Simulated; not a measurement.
# 3-layer puckered GeS (AB) in a perpendicular field

Aim: how the 3-layer puckered GeS (AB) screens a field along its normal, and what the field does to its bands. A positive field points along +c.

Method: plane-wave DFT, PBE-D3(BJ), built-in PAW.

### 1. The starting structure

The cell holds 12 atoms: 6 Ge and 6 S. Its edges and angles: a = 4.470 Å, b = 3.670 Å, c = 57.620 Å, α = 90.0°, β = 90.0°, γ = 90.0°. Regions: layer 1: puckered GeS, 4 atoms (2 Ge and 2 S); layer 2: puckered GeS, 4 atoms (2 Ge and 2 S); layer 3: puckered GeS, 4 atoms (2 Ge and 2 S). Vacuum lies along c.

Structure file:

```cif
data_structure
_symmetry_space_group_name_H-M 'P 1'
_symmetry_Int_Tables_number 1
_cell_length_a 4.4700
_cell_length_b 3.6700
_cell_length_c 57.6200
_cell_angle_alpha 90.000
_cell_angle_beta 90.000
_cell_angle_gamma 90.000
_cell_volume 945.25
loop_
_atom_site_label
_atom_site_type_symbol
_atom_site_fract_x
_atom_site_fract_y
_atom_site_fract_z
_atom_site_occupancy
Ge1 Ge 0.06000 0.00000 0.38442 1
S2 S 0.44000 0.50000 0.38615 1
S3 S 0.94000 0.00000 0.42503 1
Ge4 Ge 0.56000 0.50000 0.42676 1
Ge5 Ge 0.06000 0.50000 0.47883 1
S6 S 0.44000 0.00000 0.48056 1
S7 S 0.94000 0.50000 0.51944 1
Ge8 Ge 0.56000 0.00000 0.52117 1
Ge9 Ge 0.06000 0.00000 0.57324 1
S10 S 0.44000 0.50000 0.57497 1
S11 S 0.94000 0.00000 0.61385 1
Ge12 Ge 0.56000 0.50000 0.61558 1
```

### 2. Relaxing the slab

The starting cell is a guess, so the in-plane lattice and the atoms are relaxed first, with the slab cut off from its images along the normal.

Contents of input.yaml:

```yaml
crystal:
  lattice:
    - [4.47, 0.0, 0.0]
    - [0.0, 3.67, 0.0]
    - [0.0, 0.0, 57.6200000024]
  atoms:
    - { symbol: Ge, position: [0.06, 0.0, 0.3844151336] }
    - { symbol: S, position: [0.44, 0.5, 0.3861506422] }
    - { symbol: S, position: [0.94, 0.0, 0.4250260326] }
    - { symbol: Ge, position: [0.56, 0.5, 0.4267615411] }
    - { symbol: Ge, position: [0.06, 0.5, 0.4788267963] }
    - { symbol: S, position: [0.44, 0.0, 0.4805623048] }
    - { symbol: S, position: [0.94, 0.5, 0.5194376952] }
    - { symbol: Ge, position: [0.56, 0.0, 0.5211732037] }
    - { symbol: Ge, position: [0.06, 0.0, 0.5732384589] }
    - { symbol: S, position: [0.44, 0.5, 0.5749739674] }
    - { symbol: S, position: [0.94, 0.0, 0.6138493578] }
    - { symbol: Ge, position: [0.56, 0.5, 0.6155848664] }
  periodic: [true, true, false]
kpoints:
  mp_grid: { grid: [8, 8, 1] }
hamiltonian:
  xc: pbe
  dispersion: d3bj
scf:
  occupations: { method: fermi_dirac, width: 0.05 }
  convergence: { dr2_threshold: 1.0e-09 }
relax:
  f_tol: 0.004
  max_steps: 90
  cell: {}
output:
  write_potential: true
  write_density: true
  volumetric_format: npy
```

Launch:

```
> dft run input.yaml --threads 4 --pin off --max-ram 8192MiB --backend cpu --events-out ev --progress --plain --runs-dir out
```

Numbers of over 12 decimals in the logs are rounded to 6 here.

The log of the run:

```text
Warning: relax.cell: scf.convergence.dr2_threshold = 1e-9 eV is looser than the 2.20660274299e-10 eV advised for a relaxation that steers and ends on the stress (1e-10 eV for each atom of the cell: 12, times the square of relax.cell.stress_2d_tol = 0.05 N/m over 23.3 Å (the atoms' height at the walk's start and 5 Å past either face), 2.144e-2 GPa, over a crystal's default 0.05). What an SCF threshold leaves in a stress goes as its square root, and in the free energy as the threshold itself, and one threshold admits the most on a small cell: [figures from the program's tests cut] Set scf.convergence.dr2_threshold to 2.20660274299e-10 eV or tighter. [rest of the remark cut]
Engine: dft, x86_64-unknown-linux-gnu
Pseudopotentials: kind: paw
Pseudopotential: Ge, paw, valence charge 14, recommended cutoff 420 eV (normal), Ge.paw
Pseudopotential: S, paw, valence charge 6, recommended cutoff 420 eV (normal), S.paw
Functional definition: PBE
  parameter kappa = 0.804
  parameter beta = 0.066725
  exchange = pbe_x(kappa = kappa, mu = beta*pi^2/3)
  correlation = pbe_c(beta = beta)
Crystal: 12 atoms, lattice volume = 945.250 Å³
Basis set: ecut = 420 eV, 18535 PW (Γ), exchange–correlation on 60×50×800 points (8 copies of the dense FFT grid, shifted against one another)
Bands: 72, of which v1, the nominal top of the filled ones, is band 60 counted from 1 (59 counted from 0)
Symmetry: 4 space group operations
Space group: Pmn21 (ITA 31), of the structure as read, at distance tolerance 9.8e-5 Å
k-points: 25 of 64 (time reversal used)
Non-local potential: Ge, projectors of the file, l = 0: 2, l = 1: 2, l = 2: 3, l = 3: 1
Non-local potential: S, projectors of the file, l = 0: 2, l = 1: 2, l = 2: 2
PAW form: soft (Blöchl's): semilocal exchange-correlation on the pseudo side does not see the compensation charge
PAW one-centre angular grid: Ge, 590 points (default); XC on 64 Gauss nodes
PAW one-centre angular grid: S, 110 points (default); XC on 64 Gauss nodes
Initial density: superposition of atomic densities (neutral atoms: chi_scale 0, normalization atom), corrected by the library's trained network
Initial wavefunctions: pseudopotential atomic-orbital guess
Functional: x = pbe(κ = 0.804, μ = 0.219515), c = pbe(β = 0.066725)
SCF iter   1: F=—  HF=-31188.602064 eV  |F-HF|=—  |Δ(HF+E_count)|=         —  Δρ=1.08e-3  dr2=3.01e-2  ethr=1.77e-3  ⟨swp⟩=9.2  Hψ=8302  notcnv=0
preconditioner: auto → Resta (q_TF=auto, 1.934 Å⁻¹)  ε∞=2.2  [insulator: Δε(μ)=1.382 eV  Ē_g=8.646 eV  σ=0.050 eV  W_gap=1.00  n_scr=118 (ndim 8)  ℏωp=9.4 eV  f_vac=0.702  D(μ)=0.00/eV (n_scr^D=0)  ε∞_Penn≈2.2  vacuum switching on, ρ_ref=5.4e-3 e/Å³]
SCF iter   2: F=—  HF=-31188.595951 eV  |F-HF|=—  |Δ(HF+E_count)|=   6.11e-3  Δρ=6.38e-4  dr2=2.31e-2  ethr=2.51e-5  ⟨swp⟩=3.9  Hψ=5106  notcnv=0  defer=95
SCF iter   3: F=—  HF=-31188.593960 eV  |F-HF|=—  |Δ(HF+E_count)|=   1.99e-3  Δρ=3.82e-4  dr2=2.79e-3  ethr=1.93e-5  ⟨swp⟩=2.0  Hψ=2196  notcnv=0  defer=95
SCF iter   4: F=—  HF=-31188.594331 eV  |F-HF|=—  |Δ(HF+E_count)|=   3.71e-4  Δρ=1.53e-4  dr2=2.73e-4  ethr=2.33e-6  ⟨swp⟩=3.3  Hψ=3238  notcnv=0  defer=95
SCF iter   5: F=—  HF=-31188.594442 eV  |F-HF|=—  |Δ(HF+E_count)|=   1.11e-4  Δρ=4.81e-5  dr2=2.67e-5  ethr=2.28e-7  ⟨swp⟩=3.4  Hψ=3799  notcnv=0  defer=95
SCF iter   6: F=—  HF=-31188.594503 eV  |F-HF|=—  |Δ(HF+E_count)|=   6.11e-5  Δρ=1.23e-5  dr2=1.75e-6  ethr=2.22e-8  ⟨swp⟩=2.6  Hψ=2672  notcnv=0  defer=95
SCF iter   7: F=—  HF=-31188.594211 eV  |F-HF|=—  |Δ(HF+E_count)|=   2.92e-4  Δρ=3.80e-6  dr2=1.86e-7  ethr=1.46e-9  ⟨swp⟩=3.4  Hψ=4049  notcnv=0  defer=101
SCF iter   8: F=—  HF=-31188.594211 eV  |F-HF|=—  |Δ(HF+E_count)|=   1.20e-7  Δρ=1.09e-6  dr2=1.83e-8  ethr=1.55e-10  ⟨swp⟩=2.8  Hψ=3463  notcnv=0  defer=101
SCF iter   9: F=—  HF=-31188.594211 eV  |F-HF|=—  |Δ(HF+E_count)|=   1.56e-8  Δρ=3.32e-7  dr2=1.48e-9  ethr=1.52e-11  ⟨swp⟩=3.4  Hψ=3610  notcnv=0  defer=101
SCF iter  10: F=-31188.594211 eV  HF=-31188.594211 eV  |F-HF|=1.91e-9  |Δ(HF+E_count)|=   1.22e-9  Δρ=1.17e-7  dr2=1.20e-10  ethr=1.00e-12  ⟨swp⟩=9.4  Hψ=11499  notcnv=0
SCF 1 converged in 10 iterations: F = -31188.594211 eV  dr2 = 1.20e-10
  greatest PAW one-centre occupation: 0.998 electrons in one spin orbital (limit 2), on the Ge atom at site 4 (counted from 0), in its partial waves of l = 2
relax step   1: F+E_penalty+E_count = -31188.59421071 eV  Δ(F+E_penalty+E_count) = +0.000e0 eV  max|allowed force component| = 2.766e-1 eV/Å  Δτ_max = 0.0000 Å  P = -3.321 N/m  Ω = 945.250 Å³  fix = [c, alpha, beta]  reactions: c +0.000 N/m  (10 SCF iters, accepted)
Crystal: 12 atoms, lattice volume = 916.664 Å³
Basis set: ecut = 420 eV, 17963 PW (Γ), exchange–correlation on 60×50×800 points (8 copies of the dense FFT grid, shifted against one another)
Initial density: handed on by an earlier stage of this run
Initial wavefunctions: those handed on with the density
iter 1 solved again at ethr=9.54e-5 eV; its pass at ethr=3.10e-3 eV (dr2=1.15e-1 eV) is discarded
SCF iter   1: F=—  HF=-31188.719186 eV  |F-HF|=—  |Δ(HF+E_count)|=         —  Δρ=4.32e-3  dr2=1.16e-1  ethr=9.54e-5  ⟨swp⟩=2.3  Hψ=10611  notcnv=0
preconditioner: auto → Resta (q_TF=auto, 1.944 Å⁻¹)  ε∞=1.6  [insulator: Δε(μ)=1.346 eV  Ē_g=18.058 eV  σ=0.050 eV  W_gap=1.00  n_scr=114 (ndim 8)  ℏωp=13.4 eV  f_vac=0.707  D(μ)=0.00/eV (n_scr^D=0)  ε∞_Penn≈1.6  vacuum switching on, ρ_ref=2.4e-2 e/Å³]
SCF iter   2: F=—  HF=-31188.709499 eV  |F-HF|=—  |Δ(HF+E_count)|=   9.69e-3  Δρ=2.18e-3  dr2=4.62e-2  ethr=9.54e-5  ⟨swp⟩=2.9  Hψ=2608  notcnv=0  defer=4
SCF iter   3: F=—  HF=-31188.725976 eV  |F-HF|=—  |Δ(HF+E_count)|=   1.65e-2  Δρ=1.56e-3  dr2=1.68e-1  ethr=3.85e-5  ⟨swp⟩=4.2  Hψ=3590  notcnv=0  defer=2  recentre
SCF iter   4: F=—  HF=-31188.709093 eV  |F-HF|=—  |Δ(HF+E_count)|=   1.69e-2  Δρ=3.67e-4  dr2=1.99e-3  ethr=3.85e-5  ⟨swp⟩=3.2  Hψ=2713  notcnv=0  defer=92
SCF iter   5: F=—  HF=-31188.708860 eV  |F-HF|=—  |Δ(HF+E_count)|=   2.33e-4  Δρ=1.27e-4  dr2=1.44e-4  ethr=1.66e-6  ⟨swp⟩=3.0  Hψ=3505  notcnv=0  defer=92
SCF iter   6: F=—  HF=-31188.708877 eV  |F-HF|=—  |Δ(HF+E_count)|=   1.63e-5  Δρ=4.30e-5  dr2=1.76e-5  ethr=1.20e-7  ⟨swp⟩=3.4  Hψ=3365  notcnv=0  defer=92
SCF iter   7: F=—  HF=-31188.708745 eV  |F-HF|=—  |Δ(HF+E_count)|=   1.32e-4  Δρ=1.74e-5  dr2=5.15e-6  ethr=1.47e-8  ⟨swp⟩=3.2  Hψ=3325  notcnv=0  defer=92
SCF iter   8: F=—  HF=-31188.708452 eV  |F-HF|=—  |Δ(HF+E_count)|=   2.94e-4  Δρ=5.68e-6  dr2=1.95e-7  ethr=4.29e-9  ⟨swp⟩=2.7  Hψ=2538  notcnv=0  defer=92
[...]
relax step   6: F+E_penalty+E_count = -31188.74914640 eV  Δ(F+E_penalty+E_count) = -2.880e-4 eV  max|allowed force component| = 2.615e-3 eV/Å  Δτ_max = 0.0072 Å  P = -0.009 N/m  Ω = 914.933 Å³  energy of the carried Pulay correction = +9.578e-4 eV  fix = [c, alpha, beta]  reactions: c +0.000 N/m  (8 SCF iters, accepted)
Initial wavefunctions: pseudopotential atomic-orbital guess (no wavefunctions were taken with the density)
iter 1 solved again at ethr=2.96e-7 eV; its pass at ethr=3.10e-3 eV (dr2=3.55e-4 eV) is discarded
SCF iter   1: F=—  HF=-31188.741689 eV  |F-HF|=—  |Δ(HF+E_count)|=         —  Δρ=1.18e-4  dr2=2.96e-6  ethr=2.96e-7  ⟨swp⟩=5.1  Hψ=14862  notcnv=0
preconditioner: auto → Resta (q_TF=auto, 1.945 Å⁻¹)  ε∞=1.6  [insulator: Δε(μ)=1.287 eV  Ē_g=18.080 eV  σ=0.050 eV  W_gap=1.00  n_scr=114 (ndim 8)  ℏωp=13.4 eV  f_vac=0.703  D(μ)=0.00/eV (n_scr^D=0)  ε∞_Penn≈1.6  vacuum switching on, ρ_ref=2.4e-2 e/Å³]
SCF iter   2: F=—  HF=-31188.745792 eV  |F-HF|=—  |Δ(HF+E_count)|=   4.10e-3  Δρ=5.91e-5  dr2=9.57e-7  ethr=2.47e-9  ⟨swp⟩=3.6  Hψ=4156  notcnv=0
SCF iter   3: F=—  HF=-31188.747979 eV  |F-HF|=—  |Δ(HF+E_count)|=   2.19e-3  Δρ=1.14e-5  dr2=2.78e-6  ethr=7.97e-10  ⟨swp⟩=3.0  Hψ=2870  notcnv=0  recentre
SCF iter   4: F=—  HF=-31188.748059 eV  |F-HF|=—  |Δ(HF+E_count)|=   7.99e-5  Δρ=7.39e-6  dr2=3.47e-7  ethr=7.97e-10  ⟨swp⟩=2.9  Hψ=2288  notcnv=0
SCF iter   5: F=—  HF=-31188.748166 eV  |F-HF|=—  |Δ(HF+E_count)|=   1.07e-4  Δρ=3.30e-7  dr2=1.66e-9  ethr=2.89e-10  ⟨swp⟩=2.9  Hψ=2464  notcnv=0
SCF iter   6: F=-31188.748166 eV  HF=-31188.748166 eV  |F-HF|=1.50e-7  |Δ(HF+E_count)|=   8.33e-8  Δρ=2.08e-7  dr2=2.55e-10  ethr=1.00e-12  ⟨swp⟩=15.4  Hψ=14457  notcnv=0
WARN: dispersion: an atom stands within reach of a switch of its C6 between two reference coordination numbers of its element: through that C6 alone, e_disp changes by 0.025 eV or more while the distances to its neighbours run over a stretch of 0.05 Å that contains this geometry (sites counted from 0 in the run's list of atoms or, in a supercell that it derives, in that cell's: here a list of 12) — site 3 (Ge): coordination number 3.302 (about 3.11 to 3.50 with every neighbour 0.05 Å farther or nearer), switch near 3.408 between the references 2.919 (weight 0.69) and 3.897 (weight 0.30), e_disp changing by some 0.03 eV; [rest of the remark cut]
SCF 7 converged in 6 iterations: F = -31188.748166 eV  dr2 = 2.55e-10
relax step   7: F+E_penalty+E_count = -31188.74816646 eV  Δ(F+E_penalty+E_count) = +9.799e-4 eV  max|allowed force component| = 2.652e-3 eV/Å  Δτ_max = 0.0000 Å  P = -0.007 N/m  Ω = 914.933 Å³  fix = [c, alpha, beta]  reactions: c +0.000 N/m  stress off target by 9.06e-3 N/m on what of the cell is left free  SCF on the basis re-selected at this cell (its energy is not comparable with the rows above)  (6 SCF iters)
basis re-selected at this cell: Δ(F+E_penalty+E_count) = +9.799e-4 eV, ΔP = +0.002 N/m vs the last step (what re-selecting the basis moved, of the pressure what is left beyond the Pulay correction that the steps carried, after the strain that the cell walked since its last selection, with what the two solves' SCF thresholds leave and, on support functions, any second-order correction that the steps lacked; it is no m [...]
WARN: The input density's exchange-correlation potential varies sharply where the density is thin. Do not read a vacuum level from v_tot or v_xc, or from such a field of the output density. On a cell that repeats whose density bears no net charge and no dipole along the vacuum's axis use v_es (v_loc + v_h of the components); under efield.dipole_correction with no amplitude use v_es + v_field, which holds any external [...]
dispersion: the relaxed geometry stands within reach of a switch of an atom's C6, across which e_disp changes (each atom's share, over what another start of this relaxation can change, by strains that relax.cell.fix and crystal.periodic leave, which move a neighbour at the mean distance by 0.05 Å at the most, and each atom moved with its periodic images by 0.025 Å at the most, and none along a coordinate that relax.constraints holds: site 3 (Ge), some 0.03 eV, crossed with nearer neighbours; site 4 (Ge), some 0.03 eV, crossed with nearer neighbours; site 7 (Ge), some 0.03 eV, crossed with nearer neighbours; [rest of the remark cut]
SCF converged after 6 iterations
Free energy (F): -31188.748166 eV
Harris-Foulkes:  -31188.748166 eV  (|F-HF|=1.50e-7)
Internal energy: -31188.748166 eV  (E = F + TS)
E sigma→0 (E₀):  -31188.748166 eV
Entropy (-TS):   -0.000000 eV (-0.000 meV/atom)
Fermi energy:    -4.221876 eV
--- Per-component energies (eV) ---
  E_band       = -2375.742720
  E_kinetic    = 1293.163629
  E_local      = -763891.633500  (includes V_loc(G=0)·N_el)
  E_nonlocal   = 2656.745042
  E_hartree    = 380161.933455
  E_xc         = -1032.303523
  E_vxc        = -905.642782  (∫ρ·V_xc dr)
  E_paw        = -15691.228372  (= ΣΔE_a)
  E_vpaw       = -1852.249959  (= ΣTr[D̂ρ^β])
  E_aug_tail   = 0.001960  (compensation charges beyond the density's cutoff)
  E_ewald      = 365318.046166
  E_disp       = -3.473025  (pairwise vdW)
  E_smearing   = -0.000000  (= −TS)
  E_closure    = -0.000000  (closes the sum)
  Σ components = -31188.748166   (vs F -31188.748166, Δ=0.00e0)
--- Forces (eV/Å), atoms counted from 1 ---
  atom   1  Ge     0.00233870     0.00000000     0.00138616
  atom   2  S     -0.00115581     0.00000000    -0.00142937
  atom   3  S     -0.00012803     0.00000000    -0.00222753
  atom   4  Ge    -0.00150543     0.00000000     0.00265176
  atom   5  Ge    -0.00082309     0.00000000    -0.00135553
  atom   6  S      0.00127358     0.00000000    -0.00001381
  atom   7  S      0.00127358     0.00000000     0.00001381
  atom   8  Ge    -0.00082309     0.00000000     0.00135553
  atom   9  Ge    -0.00150543     0.00000000    -0.00265176
  atom  10  S     -0.00012803     0.00000000     0.00222753
  atom  11  S     -0.00115581     0.00000000     0.00142937
  atom  12  Ge     0.00233870     0.00000000    -0.00138616
  max |Σ_I F_I| component: 1.70e-7 eV/Å
--- 2D stress c σ (N/m, compression-positive) ---
       -0.004724       0.000000       0.000000
        0.000000      -0.009056       0.000000
        0.000000       0.000000       0.000000
  P = ½ c Tr σ = -0.0069 N/m
--- Band table (eV; the first three rows and the last of 25) ---
  k-point 0: bands = [... 56 lower, -6.3098, -5.3942, -5.1036, -4.8757, -3.5879, -2.7391, -2.2192, -2.1593, ... 8 higher]
  k-point 1: bands = [... 56 lower, -6.0876, -5.3922, -5.1502, -4.9958, -3.4800, -2.6678, -1.9710, -1.8699, ... 8 higher]
  k-point 2: bands = [... 56 lower, -5.8214, -5.4912, -5.4801, -5.4294, -3.1537, -2.9135, -2.7030, -2.6987, ... 8 higher]
  k-point 24: bands = [... 56 lower, -6.3853, -6.3853, -6.2857, -6.2857, -1.7362, -1.7362, -1.6737, -1.6737, ... 8 higher]
  the weakly bound empty levels are not read free of the cell's end (no_gap_told)
--- Relaxed structure (6 steps of the walk, 6 accepted, 1 SCFs on fresh bases) ---
  F+E_penalty+E_count = -31188.74816646 eV   max|allowed force component| = 2.652e-3 eV/Å   (the final SCF, on the basis selected at the relaxed cell)
  cell:  # Å, volume = 914.9333 Å³
    - [4.288859, 0.0, 0.0]
    - [0.0, 3.702324, 0.0]
    - [0.0, 0.0, 57.6200000024]
  atoms:
    - { symbol: Ge, position: [0.055687, 0, 0.384162] }
    - { symbol: S, position: [0.436299, 0.5, 0.388074] }
    - { symbol: S, position: [0.939181, 0, 0.425144] }
    - { symbol: Ge, position: [0.559936, 0.5, 0.429292] }
    - { symbol: Ge, position: [0.066306, 0.5, 0.477032] }
    - { symbol: S, position: [0.442592, 0, 0.481598] }
    - { symbol: S, position: [0.942592, 0.5, 0.518402] }
    - { symbol: Ge, position: [0.566306, 0, 0.522968] }
    - { symbol: Ge, position: [0.059936, 0, 0.570708] }
    - { symbol: S, position: [0.439181, 0.5, 0.574856] }
    - { symbol: S, position: [0.936299, 0, 0.611926] }
    - { symbol: Ge, position: [0.555687, 0.5, 0.615838] }
```

Wall time 9 min (4 threads of Intel Xeon at 2.50GHz (Skylake/Cascade Lake), shared host); peak memory 2.4 GiB; 33 min of CPU time.

Relaxation path:

```csv
step,energy less that of the first step (eV),largest force component (eV/Å),volume (Å³)
1,0.0000,0.2766,945.25
2,-0.1142,0.1670,916.66
3,-0.1438,0.1009,915.10
4,-0.1523,0.0395,918.62
5,-0.1546,0.0356,913.72
6,-0.1549,0.0026,914.93
7*,-0.1540,0.0027,914.93
```

Relaxation steps marked * repeat the geometry before them on a plane-wave basis chosen anew for their cell, so energy and pressure can jump there.

Forces are held to the 4 operations that the run works with; a distortion that breaks them can't arise in this run.

```
cell as run  before  after  change
      a (Å)   4.470  4.289  -4.1 %
      b (Å)   3.670  3.702  +0.9 %
```

The atoms that moved most (Å, along periodic axes as changes of fractional coordinates times the final cell, across vacuum about the mean position):

```
atom      dx     dy      dz  length
 Ge4   0.000  0.000   0.146   0.146
 Ge9   0.000  0.000  -0.146   0.146
 S11  -0.016  0.000  -0.111   0.112
  S2  -0.016  0.000   0.111   0.112
 Ge5   0.027  0.000  -0.103   0.107
 Ge8   0.027  0.000   0.103   0.107
  S6   0.011  0.000   0.060   0.061
  S7   0.011  0.000  -0.060   0.061
```

The lattice constant a goes from 4.470 to 4.289 Å.

[end of part 1 of 3]

[Logs are printed without paths, hosts, clocks, repeated set-up lines and the standing remarks that a program may print on its own settings, such as how far it seeks lower states.]

[Hosts, paths, dates, database ids (printed as entryN), source tags and the programs' standing remarks are cut or masked in the printed files.]

[Maps of the electrostatic potential energy from the program leave out the sawtooth potential of an applied field or a dipole correction, so their vacuum need not be flat; planar profiles and work functions include it.]
